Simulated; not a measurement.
## H-type WS2 bilayer (3R stacking): dipole of the cell against applied field, fitted and tested on a withheld row

System: H-type WS2 bilayer (3R stacking), 4 S and 2 W in the cell. Cell as run: a = 3.018, b = 3.018, c = 26.742 Å, angles 90.0, 90.0, 120.0°, 6 atoms. From the study “H-type WS2 bilayer (3R stacking) in a perpendicular field”.

Method: plane-wave DFT, RPBE-D3(BJ), built-in PAW; response to a field along the normal, atoms held. Semilocal functionals give gaps that are too small, and excitons are not included. The field series itself is without spin-orbit coupling. RPBE with D3(BJ) overbinds, and the relaxed cell is some per cent too small.

Results; the value marked ? is withheld:

```tsv
applied field (V/Å)	dipole of the cell (e·Å)
-0.2	-0.0816
-0.1	?
0	0.0082
0.1	0.0530
0.2	0.0979
0.35	0.1653
```

Q: Fit the rows given and predict the dipole of the cell at applied field = -0.1 V/Å.

**Law.** In a weak field the induced dipole is proportional to the field, so the points should lie on a straight line whose intercept is the permanent dipole. In symbols, p = c0 + c1 F, with dipole of the cell in e·Å.

**Fit.** Least squares on 5 rows: the means are 0.09 for F and 0.04856 for the value; the sums about the means are Sxx = 0.172 and Sxy = 0.077203. So c1 = Sxy/Sxx = 0.448855 and c0 = 0.04856 − c1 × 0.09 = 0.0081631.

```tsv
applied field (V/Å)	computed	fit	computed − fit
-0.2	-0.0816	-0.08161	0.00001
0	0.0082	0.00816	0.00004
0.1	0.0530	0.05305	-0.00005
0.2	0.0979	0.09793	-0.00003
0.35	0.1653	0.16526	0.00004
```

The slope, 0.449 e Å²/V, is the response of the cell; times 14.40 eV Å it is a polarisability volume α of 6.46 Å³. Over the cell's area of 7.891 Å², 4πα/A = 10.3 Å, which in a slab model is d (1 − 1/ε).

**Prediction.** At applied field = -0.1 V/Å the law predicts -0.03672 e·Å. The computed value is -0.0367 e·Å, within one unit of its last digit of the prediction. The row lies between fitted rows, so this is an interpolation. The miss is of the size of the rounding of the printed values.

Wall times in the study that this comes from, which may hold more runs than are used here (RPBE-D3(BJ), WS2, 6 atoms, k-mesh 18×18×1, cutoff 420 eV), all on 4 threads of Arm Neoverse V1, shared host:

| run | runs | wall time |
| --- | --- | --- |
| SCF, bands and DOS | 2 | 27 to 29 s each |
| SCF and bands | 4 | 16 s each |

[Logs are printed without paths, hosts, clocks, repeated set-up lines and the standing remarks that a program may print on its own settings, such as how far it seeks lower states.]

[Hosts, paths, dates, database ids (printed as entryN), source tags and the programs' standing remarks are cut or masked in the printed files.]

[Maps of the electrostatic potential energy from the program leave out the sawtooth potential of an applied field or a dipole correction, so their vacuum need not be flat; planar profiles and work functions include it.]
